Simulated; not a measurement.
**Stack of 1T-CaCl2 under 1T-PtTe2, upper layer turned by 180° in a perpendicular field**

What dipole does a perpendicular field induce in the stack of 1T-CaCl2 under 1T-PtTe2, upper layer turned by 180°, and does the gap follow? A positive field points along +c.

Method: plane-wave DFT, PBE-D3(BJ), built-in PAW.

### 1. Starting point

The cell holds 6 atoms: 2 Cl, 1 Ca, 2 Te and 1 Pt. Its edges and angles: a = 3.891 Å, b = 3.891 Å, c = 48.796 Å, α = 90.0°, β = 90.0°, γ = 120.0°. Regions: layer 1: 1T-CaCl2, 3 atoms (2 Cl and 1 Ca); layer 2: 1T-PtTe2, 3 atoms (2 Te and 1 Pt). Vacuum lies along c.

### 2. Relaxing the slab

The starting cell is a guess, so the in-plane lattice and the atoms are relaxed first, with the slab cut off from its images along the normal.

Contents of input.yaml:

```yaml
crystal:
  lattice:
    - [3.891226, 0.0, 0.0]
    - [-1.945613, 3.3699005679, 0.0]
    - [0.0, 0.0, 48.7956409395]
  atoms:
    - { symbol: Cl, position: [0.6666666667, 0.3333333333, 0.4088479958] }
    - { symbol: Ca, position: [0.0, 0.0, 0.4421226295] }
    - { symbol: Cl, position: [0.3333333333, 0.6666666667, 0.4753972633] }
    - { symbol: Te, position: [0.6666666667, 0.3333333333, 0.5409768917] }
    - { symbol: Pt, position: [0.3333333333, 0.6666666667, 0.5660644479] }
    - { symbol: Te, position: [0.0, 0.0, 0.5911520042] }
  periodic: [true, true, false]
kpoints:
  mp_grid: { grid: [12, 12, 1] }
hamiltonian:
  xc: pbe
  dispersion: d3bj
scf:
  occupations: { method: fermi_dirac, width: 0.05 }
  convergence: { dr2_threshold: 1.0e-09 }
relax:
  f_tol: 0.004
  max_steps: 90
  cell: {}
output:
  write_potential: true
  write_density: true
  volumetric_format: npy
```

On the command line:

```console
$ dft run input.yaml --threads 2 --pin off --max-ram 3072MiB --backend cpu --events-out ev --progress --plain --runs-dir out
```

Numbers of over 12 decimals in the logs are rounded to 6 here.

The log of the run:

```text
Warning: relax.cell: scf.convergence.dr2_threshold = 1e-9 eV is looser than the 1.6804592866e-10 eV advised for a relaxation that steers and ends on the stress (1e-10 eV for each atom of the cell: 6, times the square of relax.cell.stress_2d_tol = 0.05 N/m over 18.9 Å (the atoms' height at the walk's start and 5 Å past either face), 2.646e-2 GPa, over a crystal's default 0.05). What an SCF threshold leaves in a stress goes as its square root, and in the free energy as the threshold itself, and one threshold admits the most on a small cell: [figures from the program's tests cut] Set scf.convergence.dr2_threshold to 1.6804592866e-10 eV or tighter. [rest of the remark cut]
Engine: dft, x86_64-unknown-linux-gnu
Pseudopotentials: kind: paw
Pseudopotential: Cl, paw, valence charge 7, recommended cutoff 420 eV (normal), Cl.paw
Pseudopotential: Ca, paw, valence charge 10, recommended cutoff 420 eV (normal), Ca.paw
Pseudopotential: Te, paw, valence charge 16, recommended cutoff 420 eV (normal), Te.paw
Pseudopotential: Pt, paw, valence charge 18, recommended cutoff 420 eV (normal), Pt.paw
Functional definition: PBE
  parameter kappa = 0.804
  parameter beta = 0.066725
  exchange = pbe_x(kappa = kappa, mu = beta*pi^2/3)
  correlation = pbe_c(beta = beta)
Crystal: 6 atoms, lattice volume = 639.859 Å³
Basis set: ecut = 420 eV, 12655 PW (Γ), exchange–correlation on 54×54×720 points (8 copies of the dense FFT grid, shifted against one another)
Bands: 45, of which v1, the nominal top of the filled ones, is band 37 counted from 1 (36 counted from 0)
Symmetry: 6 space group operations
Space group: P3m1 (ITA 156), of the structure as read, at distance tolerance 8.6e-5 Å
k-points: 19 of 144 (time reversal used)
Non-local potential: Cl, projectors of the file, l = 0: 2, l = 1: 2, l = 2: 2
Non-local potential: Ca, projectors of the file, l = 0: 3, l = 1: 2, l = 2: 2
Non-local potential: Te, projectors of the file, l = 0: 2, l = 1: 2, l = 2: 2, l = 3: 2
Non-local potential: Pt, projectors of the file, l = 0: 3, l = 1: 2, l = 2: 2, l = 3: 1
PAW form: soft (Blöchl's): semilocal exchange-correlation on the pseudo side does not see the compensation charge
PAW one-centre angular grid: Cl, 110 points (default); XC on 64 Gauss nodes
PAW one-centre angular grid: Ca, 110 points (default); XC on 64 Gauss nodes
PAW one-centre angular grid: Te, 590 points (default); XC on 64 Gauss nodes
PAW one-centre angular grid: Pt, 590 points (default); XC on 64 Gauss nodes
Initial density: superposition of atomic densities (neutral atoms: chi_scale 0, normalization atom), corrected by the library's trained network
Initial wavefunctions: pseudopotential atomic-orbital guess
Functional: x = pbe(κ = 0.804, μ = 0.219515), c = pbe(β = 0.066725)
SCF iter   1: F=—  HF=-30467.945777 eV  |F-HF|=—  |Δ(HF+E_count)|=         —  Δρ=1.16e-3  dr2=9.82e-2  ethr=1.77e-3  ⟨swp⟩=23.6  Hψ=7528  notcnv=0  defer=7
preconditioner: auto → Resta (q_TF=auto, 1.904 Å⁻¹)  ε∞=1.9  [insulator: Δε(μ)=0.889 eV  Ē_g=9.545 eV  σ=0.050 eV  W_gap=1.00  n_scr=70 (ndim 8)  ℏωp=9.0 eV  f_vac=0.743  D(μ)=0.00/eV (n_scr^D=0)  ε∞_Penn≈1.9  vacuum switching on, ρ_ref=6.6e-3 e/Å³]
SCF iter   2: F=—  HF=-30467.939934 eV  |F-HF|=—  |Δ(HF+E_count)|=   5.84e-3  Δρ=1.33e-3  dr2=1.23e-1  ethr=1.33e-4  ⟨swp⟩=4.9  Hψ=2180  notcnv=0  defer=33
SCF iter   3: F=—  HF=-30467.930876 eV  |F-HF|=—  |Δ(HF+E_count)|=   9.06e-3  Δρ=6.41e-4  dr2=3.77e-2  ethr=1.33e-4  ⟨swp⟩=4.2  Hψ=1479  notcnv=0  defer=31
SCF iter   4: F=—  HF=-30467.927237 eV  |F-HF|=—  |Δ(HF+E_count)|=   3.64e-3  Δρ=2.88e-4  dr2=4.13e-3  ethr=5.10e-5  ⟨swp⟩=2.5  Hψ=1259  notcnv=0  defer=30
SCF iter   5: F=—  HF=-30467.926872 eV  |F-HF|=—  |Δ(HF+E_count)|=   3.65e-4  Δρ=1.18e-4  dr2=1.43e-4  ethr=5.58e-6  ⟨swp⟩=3.1  Hψ=1378  notcnv=0  defer=30
SCF iter   6: F=—  HF=-30467.926910 eV  |F-HF|=—  |Δ(HF+E_count)|=   3.84e-5  Δρ=7.52e-5  dr2=6.25e-5  ethr=1.93e-7  ⟨swp⟩=3.3  Hψ=1859  notcnv=0  defer=30
SCF iter   7: F=—  HF=-30467.926897 eV  |F-HF|=—  |Δ(HF+E_count)|=   1.27e-5  Δρ=2.60e-5  dr2=3.61e-6  ethr=8.45e-8  ⟨swp⟩=2.7  Hψ=1303  notcnv=0  defer=30
SCF iter   8: F=—  HF=-30467.926983 eV  |F-HF|=—  |Δ(HF+E_count)|=   8.57e-5  Δρ=6.90e-6  dr2=3.68e-7  ethr=4.87e-9  ⟨swp⟩=3.2  Hψ=1790  notcnv=0  defer=30
SCF iter   9: F=—  HF=-30467.926983 eV  |F-HF|=—  |Δ(HF+E_count)|=   9.90e-8  Δρ=2.70e-6  dr2=3.93e-8  ethr=4.97e-10  ⟨swp⟩=3.6  Hψ=1832  notcnv=0  defer=30
SCF iter  10: F=—  HF=-30467.926983 eV  |F-HF|=—  |Δ(HF+E_count)|=   3.82e-8  Δρ=7.01e-7  dr2=4.58e-9  ethr=5.31e-11  ⟨swp⟩=2.9  Hψ=1734  notcnv=0  defer=30
SCF iter  11: F=-30467.926983 eV  HF=-30467.926983 eV  |F-HF|=6.33e-10  |Δ(HF+E_count)|=  9.79e-10  Δρ=2.00e-7  dr2=4.58e-10  ethr=1.35e-12  ⟨swp⟩=12.8  Hψ=6629  notcnv=0
SCF 1 converged in 11 iterations: F = -30467.926983 eV  dr2 = 4.58e-10
  greatest PAW one-centre occupation: 1.000 electrons in one spin orbital (limit 2), on the Pt atom at site 4 (counted from 0), in its partial waves of l = 0
relax step   1: F+E_penalty+E_count = -30467.92698328 eV  Δ(F+E_penalty+E_count) = +0.000e0 eV  max|allowed force component| = 3.191e0 eV/Å  Δτ_max = 0.0000 Å  P = +11.432 N/m  Ω = 639.859 Å³  fix = [c, alpha, beta]  reactions: c +0.000 N/m  (11 SCF iters, accepted)
Crystal: 6 atoms, lattice volume = 649.293 Å³
Basis set: ecut = 420 eV, 12871 PW (Γ), exchange–correlation on 54×54×720 points (8 copies of the dense FFT grid, shifted against one another)
Initial density: handed on by an earlier stage of this run
Initial wavefunctions: those handed on with the density
iter 1 solved again at ethr=1.06e-4 eV; its pass at ethr=3.10e-3 eV (dr2=7.82e-2 eV) is discarded
SCF iter   1: F=—  HF=-30468.673680 eV  |F-HF|=—  |Δ(HF+E_count)|=         —  Δρ=3.84e-3  dr2=8.13e-2  ethr=1.06e-4  ⟨swp⟩=4.2  Hψ=5691  notcnv=0
preconditioner: auto → Resta (q_TF=auto, 1.900 Å⁻¹)  ε∞=2.0  [insulator: Δε(μ)=0.551 eV  Ē_g=8.979 eV  σ=0.050 eV  W_gap=0.99  n_scr=70 (ndim 8)  ℏωp=9.0 eV  f_vac=0.740  D(μ)=0.01/eV (n_scr^D=0)  ε∞_Penn≈2.0  vacuum switching on, ρ_ref=5.8e-3 e/Å³]
SCF iter   2: F=—  HF=-30468.663080 eV  |F-HF|=—  |Δ(HF+E_count)|=   1.06e-2  Δρ=2.29e-3  dr2=2.70e-2  ethr=1.06e-4  ⟨swp⟩=4.5  Hψ=1937  notcnv=0
SCF iter   3: F=—  HF=-30468.665133 eV  |F-HF|=—  |Δ(HF+E_count)|=   2.05e-3  Δρ=1.42e-3  dr2=3.48e-2  ethr=3.64e-5  ⟨swp⟩=3.1  Hψ=1583  notcnv=0  defer=8
SCF iter   4: F=—  HF=-30468.663114 eV  |F-HF|=—  |Δ(HF+E_count)|=   2.02e-3  Δρ=6.09e-4  dr2=2.24e-2  ethr=3.64e-5  ⟨swp⟩=3.1  Hψ=1316  notcnv=0  defer=8
[...]
SCF iter  10: F=—  HF=-30468.743450 eV  |F-HF|=—  |Δ(HF+E_count)|=   2.26e-8  Δρ=6.43e-7  dr2=3.46e-9  ethr=3.50e-11  ⟨swp⟩=3.1  Hψ=1758  notcnv=0  defer=9
SCF iter  11: F=-30468.743450 eV  HF=-30468.743450 eV  |F-HF|=2.91e-10  |Δ(HF+E_count)|=   3.27e-9  Δρ=1.79e-7  dr2=3.13e-10  ethr=1.35e-12  ⟨swp⟩=11.7  Hψ=6208  notcnv=0
SCF 3 converged in 11 iterations: F = -30468.743450 eV  dr2 = 3.13e-10
relax step   3: F+E_penalty+E_count = -30468.74345042 eV  Δ(F+E_penalty+E_count) = -8.164e-2 eV  max|allowed force component| = 1.945e-1 eV/Å  Δτ_max = 0.1916 Å  P = +1.253 N/m  Ω = 669.290 Å³  energy of the carried Pulay correction = -1.050e-3 eV  fix = [c, alpha, beta]  reactions: c +0.000 N/m  (11 SCF iters, accepted)
[...]
relax step   4: F+E_penalty+E_count = -30468.75312053 eV  Δ(F+E_penalty+E_count) = -9.670e-3 eV  max|allowed force component| = 6.327e-2 eV/Å  Δτ_max = 0.0892 Å  P = +0.641 N/m  Ω = 672.881 Å³  energy of the carried Pulay correction = -1.175e-3 eV  fix = [c, alpha, beta]  reactions: c +0.000 N/m  (10 SCF iters, accepted)
[...]
relax step   5: F+E_penalty+E_count = -30468.75514107 eV  Δ(F+E_penalty+E_count) = -2.021e-3 eV  max|allowed force component| = 1.227e-2 eV/Å  Δτ_max = 0.0091 Å  P = +0.003 N/m  Ω = 677.458 Å³  energy of the carried Pulay correction = -1.334e-3 eV  fix = [c, alpha, beta]  reactions: c +0.000 N/m  (9 SCF iters, accepted)
[...]
relax step   6: F+E_penalty+E_count = -30468.75515591 eV  Δ(F+E_penalty+E_count) = -1.485e-5 eV  max|allowed force component| = 9.403e-3 eV/Å  Δτ_max = 0.0038 Å  P = +0.028 N/m  Ω = 677.584 Å³  energy of the carried Pulay correction = -1.338e-3 eV  fix = [c, alpha, beta]  reactions: c +0.000 N/m  (8 SCF iters, accepted)
[...]
relax step   7: F+E_penalty+E_count = -30468.75517383 eV  Δ(F+E_penalty+E_count) = -1.792e-5 eV  max|allowed force component| = 6.654e-4 eV/Å  Δτ_max = 0.0037 Å  P = +0.001 N/m  Ω = 677.615 Å³  energy of the carried Pulay correction = -1.339e-3 eV  fix = [c, alpha, beta]  reactions: c +0.000 N/m  (8 SCF iters, accepted)
Initial wavefunctions: pseudopotential atomic-orbital guess (no wavefunctions were taken with the density)
iter 1 solved again at ethr=9.29e-7 eV; its pass at ethr=3.10e-3 eV (dr2=6.88e-4 eV) is discarded
SCF iter   1: F=—  HF=-30468.752360 eV  |F-HF|=—  |Δ(HF+E_count)|=         —  Δρ=1.18e-4  dr2=3.28e-6  ethr=9.29e-7  ⟨swp⟩=5.1  Hψ=10513  notcnv=0
preconditioner: auto → Resta (q_TF=auto, 1.886 Å⁻¹)  ε∞=2.0  [insulator: Δε(μ)=0.767 eV  Ē_g=9.014 eV  σ=0.050 eV  W_gap=1.00  n_scr=82 (ndim 8)  ℏωp=8.8 eV  f_vac=0.745  D(μ)=0.00/eV (n_scr^D=0)  ε∞_Penn≈2.0  vacuum switching on, ρ_ref=5.9e-3 e/Å³]
SCF iter   2: F=—  HF=-30468.755023 eV  |F-HF|=—  |Δ(HF+E_count)|=   2.66e-3  Δρ=5.91e-5  dr2=1.47e-6  ethr=4.44e-9  ⟨swp⟩=3.9  Hψ=2153  notcnv=0
SCF iter   3: F=—  HF=-30468.756084 eV  |F-HF|=—  |Δ(HF+E_count)|=   1.06e-3  Δρ=2.25e-5  dr2=9.08e-6  ethr=1.98e-9  ⟨swp⟩=3.9  Hψ=1711  notcnv=0  defer=1  recentre
SCF iter   4: F=—  HF=-30468.756279 eV  |F-HF|=—  |Δ(HF+E_count)|=   1.94e-4  Δρ=7.54e-6  dr2=1.18e-7  ethr=1.98e-9  ⟨swp⟩=2.7  Hψ=1193  notcnv=0  defer=1
SCF iter   5: F=—  HF=-30468.756326 eV  |F-HF|=—  |Δ(HF+E_count)|=   4.69e-5  Δρ=1.56e-6  dr2=2.20e-8  ethr=1.59e-10  ⟨swp⟩=3.2  Hψ=1451  notcnv=0  defer=1
SCF iter   6: F=—  HF=-30468.756328 eV  |F-HF|=—  |Δ(HF+E_count)|=   2.04e-6  Δρ=6.34e-7  dr2=1.84e-9  ethr=2.98e-11  ⟨swp⟩=2.9  Hψ=1419  notcnv=0  defer=1
SCF iter   7: F=-30468.756328 eV  HF=-30468.756328 eV  |F-HF|=6.12e-8  |Δ(HF+E_count)|=   4.92e-7  Δρ=1.40e-7  dr2=1.63e-10  ethr=1.35e-12  ⟨swp⟩=20.1  Hψ=6689  notcnv=0
SCF 8 converged in 7 iterations: F = -30468.756328 eV  dr2 = 1.63e-10
relax step   8: F+E_penalty+E_count = -30468.75632815 eV  Δ(F+E_penalty+E_count) = -1.154e-3 eV  max|allowed force component| = 6.720e-4 eV/Å  Δτ_max = 0.0000 Å  P = -0.005 N/m  Ω = 677.615 Å³  fix = [c, alpha, beta]  reactions: c -0.000 N/m  stress off target by 4.69e-3 N/m on what of the cell is left free  SCF on the basis re-selected at this cell (its energy is not comparable with the rows above)  (7 SCF iters)
basis re-selected at this cell: Δ(F+E_penalty+E_count) = -1.154e-3 eV, ΔP = -0.005 N/m vs the last step (what re-selecting the basis moved, of the pressure what is left beyond the Pulay correction that the steps carried, after the strain that the cell walked since its last selection, with what the two solves' SCF thresholds leave and, on support functions, any second-order correction that the steps lacked; it is no m [...]
WARN: The output density's exchange-correlation potential varies sharply where the density is thin. Do not read a vacuum level from v_tot or v_xc, or from such a field of the output density. On a cell that repeats whose density bears no net charge and no dipole along the vacuum's axis use v_es (v_loc + v_h of the components); under efield.dipole_correction with no amplitude use v_es + v_field, which holds any externa [...]
SCF converged after 7 iterations
Free energy (F): -30468.756328 eV
Harris-Foulkes:  -30468.756328 eV  (|F-HF|=6.12e-8)
Internal energy: -30468.756291 eV  (E = F + TS)
E sigma→0 (E₀):  -30468.756309 eV
Entropy (-TS):   -0.000038 eV (-0.006 meV/atom)
Fermi energy:    -4.334496 eV
--- Per-component energies (eV) ---
  E_band       = -2040.876337
  E_kinetic    = 1601.425291
  E_local      = -319215.948424  (includes V_loc(G=0)·N_el)
  E_nonlocal   = -301.320835
  E_hartree    = 158955.728299
  E_xc         = -863.684230
  E_vxc        = -928.673249  (∫ρ·V_xc dr)
  E_paw        = -20956.207287  (= ΣΔE_a)
  E_vpaw       = -1107.817533  (= ΣTr[D̂ρ^β])
  E_aug_tail   = 0.000045  (compensation charges beyond the density's cutoff)
  E_ewald      = 150313.001979
  E_disp       = -1.751128  (pairwise vdW)
  E_smearing   = -0.000038  (= −TS)
  E_closure    = 0.000000  (closes the sum)
  Σ components = -30468.756328   (vs F -30468.756328, Δ=0.00e0)
--- Forces (eV/Å), atoms counted from 1 ---
  atom   1  Cl     0.00000000    -0.00000000    -0.00019786
  atom   2  Ca     0.00000000     0.00000000    -0.00067158
  atom   3  Cl     0.00000000     0.00000000     0.00017864
  atom   4  Te     0.00000000     0.00000000     0.00018517
  atom   5  Pt    -0.00000000     0.00000000     0.00046114
  atom   6  Te     0.00000000    -0.00000000     0.00004726
  max |Σ_I F_I| component: 2.75e-6 eV/Å
--- 2D stress c σ (N/m, compression-positive) ---
       -0.004692      -0.000000       0.000000
       -0.000000      -0.004692       0.000000
        0.000000       0.000000      -0.000000
  P = ½ c Tr σ = -0.0047 N/m
--- Band table (eV; the first three rows and the last of 19) ---
  k-point 0: bands = [... 33 lower, -6.5831, -5.2661, -4.6982, -4.6982, -2.3461, -2.3461, -1.8904, -1.7778, ... 4 higher]
  k-point 1: bands = [... 33 lower, -6.7297, -5.1669, -4.9291, -4.7614, -2.8774, -2.4600, -1.8774, -1.7023, ... 4 higher]
  k-point 2: bands = [... 33 lower, -7.1079, -5.4134, -4.9952, -4.9284, -3.6892, -2.6422, -2.0632, -1.4786, ... 4 higher]
  k-point 18: bands = [... 33 lower, -7.7900, -7.1465, -6.3653, -6.3617, -3.6461, -3.6384, -1.4605, -1.3480, ... 4 higher]
  the weakly bound empty levels are not read free of the cell's end (no_gap_told)
--- Relaxed structure (7 steps of the walk, 7 accepted, 1 SCFs on fresh bases) ---
  F+E_penalty+E_count = -30468.75632815 eV   max|allowed force component| = 6.720e-4 eV/Å   (the final SCF, on the basis selected at the relaxed cell)
  cell:  # Å, volume = 677.6146 Å³
    - [4.004383, 0, 0]
    - [-2.002191, 3.467897, 0]
    - [0, 0, 48.7956409395]
  atoms:
    - { symbol: Cl, position: [0.666667, 0.333333, 0.413066] }
    - { symbol: Ca, position: [6.213260891557229e-19, 0, 0.442792] }
    - { symbol: Cl, position: [0.333333, 0.666667, 0.472299] }
    - { symbol: Te, position: [0.666667, 0.333333, 0.537020] }
    - { symbol: Pt, position: [0.333333, 0.666667, 0.565426] }
    - { symbol: Te, position: [2.6054379284431202e-18, 0, 0.593959] }
```

Run time: 4.3 min. Hardware: 2 threads of Intel Xeon at 2.70GHz, shared host; peak memory 1.1 GiB; 8.4 min of CPU time.

Relaxation path:

```tsv
step	energy less that of the first step (eV)	largest force component (eV/Å)	volume (Å³)
1	0.0000	3.1913	639.86
2	-0.7348	0.5176	649.29
3	-0.8165	0.1945	669.29
4	-0.8261	0.0633	672.88
5	-0.8282	0.0123	677.46
6	-0.8282	0.0094	677.58
7	-0.8282	0.0007	677.61
8*	-0.8293	0.0007	677.61
```

Relaxation steps marked * repeat the geometry before them on a plane-wave basis chosen anew for their cell, so energy and pressure can jump there.

Forces are held to the 6 operations that the run works with; a distortion that breaks them can't arise in this run.

```tsv
cell as run	before	after	change
a (Å)	3.891	4.004	+2.9 %
b (Å)	3.891	4.004	+2.9 %
```

The atoms that moved most (Å, along periodic axes as changes of fractional coordinates times the final cell, across vacuum about the mean position):

```tsv
atom	dx	dy	dz	length
Cl1	0.000	0.000	0.206	0.206
Te4	0.000	0.000	-0.193	0.193
Cl3	0.000	0.000	-0.151	0.151
Te6	0.000	0.000	0.137	0.137
Ca2	0.000	0.000	0.033	0.033
Pt5	0.000	0.000	-0.031	0.031
```

Final coordinates:

```cif
data_structure
_symmetry_space_group_name_H-M 'P 1'
_symmetry_Int_Tables_number 1
_cell_length_a 4.0044
_cell_length_b 4.0044
_cell_length_c 48.7956
_cell_angle_alpha 90.000
_cell_angle_beta 90.000
_cell_angle_gamma 120.000
_cell_volume 677.61
loop_
_atom_site_label
_atom_site_type_symbol
_atom_site_fract_x
_atom_site_fract_y
_atom_site_fract_z
_atom_site_occupancy
Cl1 Cl 0.66667 0.33333 0.41307 1
Ca2 Ca 0.00000 0.00000 0.44279 1
Cl3 Cl 0.33333 0.66667 0.47230 1
Te4 Te 0.66667 0.33333 0.53702 1
Pt5 Pt 0.33333 0.66667 0.56543 1
Te6 Te 0.00000 0.00000 0.59396 1
```

The lattice constant a goes from 3.891 to 4.004 Å.

(Part 1 of 2 ends here.)

[Logs are printed without paths, hosts, clocks, repeated set-up lines and the standing remarks that a program may print on its own settings, such as how far it seeks lower states.]

[Hosts, paths, dates, database ids (printed as entryN), source tags and the programs' standing remarks are cut or masked in the printed files.]

[Maps of the electrostatic potential energy from the program leave out the sawtooth potential of an applied field or a dipole correction, so their vacuum need not be flat; planar profiles and work functions include it.]
